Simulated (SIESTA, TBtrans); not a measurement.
# Transport through 13 atomic layers of Ge(001), Ge-terminated, between Pt(100) leads (relaxed at zero bias, lead layers held), part 3 of 3

A study of how the conductance of 13 atomic layers of Ge(001), Ge-terminated, between Pt(100) leads (relaxed at zero bias, lead layers held) changes with the level of theory. The current runs along the third cell vector; the first and last atoms are layers of the leads.

SIESTA 5.4.2 and TBtrans 5.4.2; PBE, numerical atomic orbitals (DZP), PseudoDojo norm-conserving files converted to PSML; other levels are named step by step (the session's first sound run).

So far, conductance (G₀): step 5 (transmission at zero bias, case PBE, DZP, periodic) 0.120. Also open channels of the lead: step 5 4.12.

## 7. T(E) at 0 V, case basis SZP

This step: PBE, numerical atomic orbitals (SZP), PseudoDojo norm-conserving files converted to PSML; Hamiltonian of the periodic cell between leads' self-energies (TBtrans 5.4.2).

File TBT.fdf:

```
TS.Voltage 0 eV
TBT.HS DEV.TSHS
%block TBT.k
  14 0 0 0.0
  0 14 0 0.0
  0 0 1 0.0
%endblock TBT.k
%block TBT.Contour.line
  from -1.02 eV to 1.02 eV
  delta 0.04 eV
  method mid-rule
%endblock TBT.Contour.line
TBT.T.Bulk true
TBT.DOS.Gf true
TBT.T.Eig 0
TBT.Elecs.Eta 0.0001 eV
%include DEV.fdf
```

On the command line:

```
OMP_NUM_THREADS=1 mpirun -n 4 tbtrans TBT.fdf > szp.tbt0.out
```

What it wrote:

```text
[set-up: chosen lines alone; mixer, timer, moment and ruler lines and repeats of a warning are left out throughout]
                           *  WELCOME TO TBtrans  *
reinit: Reading from file TBT.fdf
reinit: System Label: DEV
tbt: Number of transport k-points = 100
tbt: Electronic temperature (reference)             =  300.0000 K
tbt: No applied bias
tbt:           >> Electrodes <<
tbt: >> Left
tbt:   Chemical shift                               =    0.000000 eV
tbt:   Electronic temperature                       =  300.000000 K
[...]
tbt:   Electronic temperature                       =  300.000000 K
tbt:   Electrode self-energy imaginary Eta          =  0.1000E-03 eV
ts:              >> TBtrans contour <<
 Left principal cell is perfect!
 Right principal cell is perfect!
Region (23): [A]-device
  [ 9 -- 31 ]
  [ 1 -- 8 ]
  [ 9 -- 14 ]
  [ 32 -- 39 ]
  [ 25 -- 31 ]
Region (5): [TRI] device region
tbt: [memory] sum of electrode and sparse: 10.386 MB
tbt: Estimated file size of DEV.TBT.nc: 10.184 MB
[...]
Currents (ensure entire Fermi function window):
Left -> Right, V [V] / I [A]:  0.00000     V /  0.00000     A
Left -> Right, V [V] / P [W]:  0.00000     V /  0.00000     W
```

The job ended after 3.1 min (4 MPI ranks of Arm Neoverse V1, shared host; peak memory 0.21 GiB).

Numbers from this step:

```
transmission at the Fermi level : 0.1076
open channels of the lead       : 4.175
conductance                     : 0.1111 G₀
conductance per area            : 5.46e13 S/m²
```

One spin. Table of transmission by energy, zero at the Fermi level:

energy (eV), transmission and a bar from the least value:
```
   -1.000      0.292 ##############################
   -0.920      0.264 ###########################
   -0.880      0.231 ######################
   -0.800      0.175 ###############
   -0.720      0.160 #############
   -0.640      0.165 ##############
   -0.600      0.162 ##############
   -0.520      0.148 ############
   -0.440      0.097 ######
   -0.360      0.104 #######
   -0.320      0.132 ##########
   -0.280      0.155 #############
   -0.240      0.126 #########
   -0.160      0.109 #######
   -0.120      0.125 #########
   -0.040      0.114 ########
    0.000      0.108 #######
    0.040      0.113 ########
    0.120      0.092 #####
    0.160      0.095 #####
    0.240      0.079 ###
    0.320      0.061 #
    0.360      0.052 
    0.440      0.057 #
    0.520      0.076 ###
    0.600      0.104 #######
    0.640      0.116 ########
    0.720      0.117 ########
    0.800      0.142 ###########
    0.880      0.175 ###############
    0.920      0.188 #################
    1.000      0.208 ###################
```

The conductance is 0.111 G0, 7.5 % under that of the case PBE, DZP, periodic. Per area that is a resistance of 0.0183 Ω µm².

## 8. Levels compared

This step: transmission of one junction over levels of basis, functional and code, with cost (SIESTA post-processed).

The levels are set side by side. They share one geometry, unless a row names other leads, so they differ by the settings that each row names.

Times from shared hosts. Ladder, by row:

| level | program | T at E_F, sum over listed spins | conductance (G0) | r.m.s. of T(E) from the first row | core-minutes, all zero-bias steps |
| --- | --- | --- | --- | --- | --- |
| PBE, DZP, periodic | TBtrans | 0.119 | 0.1201 | 0 | 134.1 |
| basis SZP | TBtrans | 0.1076 | 0.1111 | 0.01048 | 49.93 |

1e-10 stands for smaller values and for energies where a level's lead has no channel. Transmission against energy, zero at the Fermi level:

| energy (eV) | PBE, DZP, periodic | basis SZP |
| --- | --- | --- |
| -1.000 | 0.289 | 0.292 |
| -0.960 | 0.277 | 0.265 |
| -0.880 | 0.236 | 0.231 |
| -0.840 | 0.218 | 0.208 |
| -0.800 | 0.186 | 0.175 |
| -0.720 | 0.157 | 0.160 |
| -0.680 | 0.163 | 0.159 |
| -0.640 | 0.179 | 0.165 |
| -0.560 | 0.162 | 0.151 |
| -0.520 | 0.165 | 0.148 |
| -0.440 | 0.106 | 0.0972 |
| -0.400 | 0.102 | 0.0972 |
| -0.360 | 0.109 | 0.104 |
| -0.280 | 0.162 | 0.155 |
| -0.240 | 0.143 | 0.126 |
| -0.200 | 0.125 | 0.112 |
| -0.120 | 0.131 | 0.125 |
| -0.080 | 0.126 | 0.122 |
| -0.040 | 0.121 | 0.114 |
| 0.000 | 0.119 | 0.108 |
| 0.040 | 0.122 | 0.113 |
| 0.080 | 0.114 | 0.105 |
| 0.120 | 0.0989 | 0.0920 |
| 0.200 | 0.0899 | 0.0832 |
| 0.240 | 0.0808 | 0.0792 |
| 0.280 | 0.0731 | 0.0670 |
| 0.360 | 0.0600 | 0.0521 |
| 0.400 | 0.0569 | 0.0516 |
| 0.440 | 0.0634 | 0.0569 |
| 0.520 | 0.0792 | 0.0758 |
| 0.560 | 0.0949 | 0.0833 |
| 0.640 | 0.121 | 0.116 |
| 0.680 | 0.119 | 0.113 |
| 0.720 | 0.126 | 0.117 |
| 0.800 | 0.156 | 0.142 |
| 0.840 | 0.179 | 0.165 |
| 0.880 | 0.192 | 0.175 |
| 0.960 | 0.207 | 0.192 |
| 1.000 | 0.226 | 0.208 |

## 9. What came out

| Quantity | Value |
| --- | --- |
| conductance, PBE, DZP, periodic | 0.120 G₀ |
| conductance, basis SZP | 0.111 G₀ |
| largest force component left on a free atom in the relaxation shown, at its settings | 0.0922 eV/Å |

What this shows: The conductance is 0.120 G0 by PBE, DZP, periodic and spans 0.111 (basis SZP) to 0.120 G0 (PBE, DZP, periodic) over the 2 levels of the ladder counted here; side tests aren't counted. So the choice hardly matters here. In the case PBE, DZP, periodic the junction passes 2.9 % of what the lead's channels allow. Among rungs that give a conductance the cost spans 50 to 134 core-minutes on shared hosts, where costs within about 30 % count as alike and the number of cycles enters too; among the ladder's rungs the cheapest within 10 % of the conductance by PBE, DZP, periodic is basis SZP, a match at the Fermi level that need not hold over the whole curve. In the case basis SZP T(E) doesn't run one way near the Fermi level; it lies from 0.11 to 0.12 within 0.08 eV. The transverse mesh and the energy step were not refined, so the conductance is not shown to be converged. The barrier is strained to the lead's lattice, with one termination and registry; semilocal functionals give it too small a gap. Spin-orbit coupling is left out. Of the session's 8 records, 1 is not shown: repeated electrode runs and relaxations, cycles of the same form as earlier ones, some side tests of settings, or summaries that rest on unsound runs.

[Logs are printed without paths, hosts, clocks, repeated set-up lines and the standing remarks that a program may print on its own settings, such as how far it seeks lower states.]

[Hosts, paths, dates, database ids (printed as entryN), source tags and the programs' standing remarks are cut or masked in the printed files.]

[The hand estimate by Mott's formula is printed only where it lies within 25 % of the full integral.]
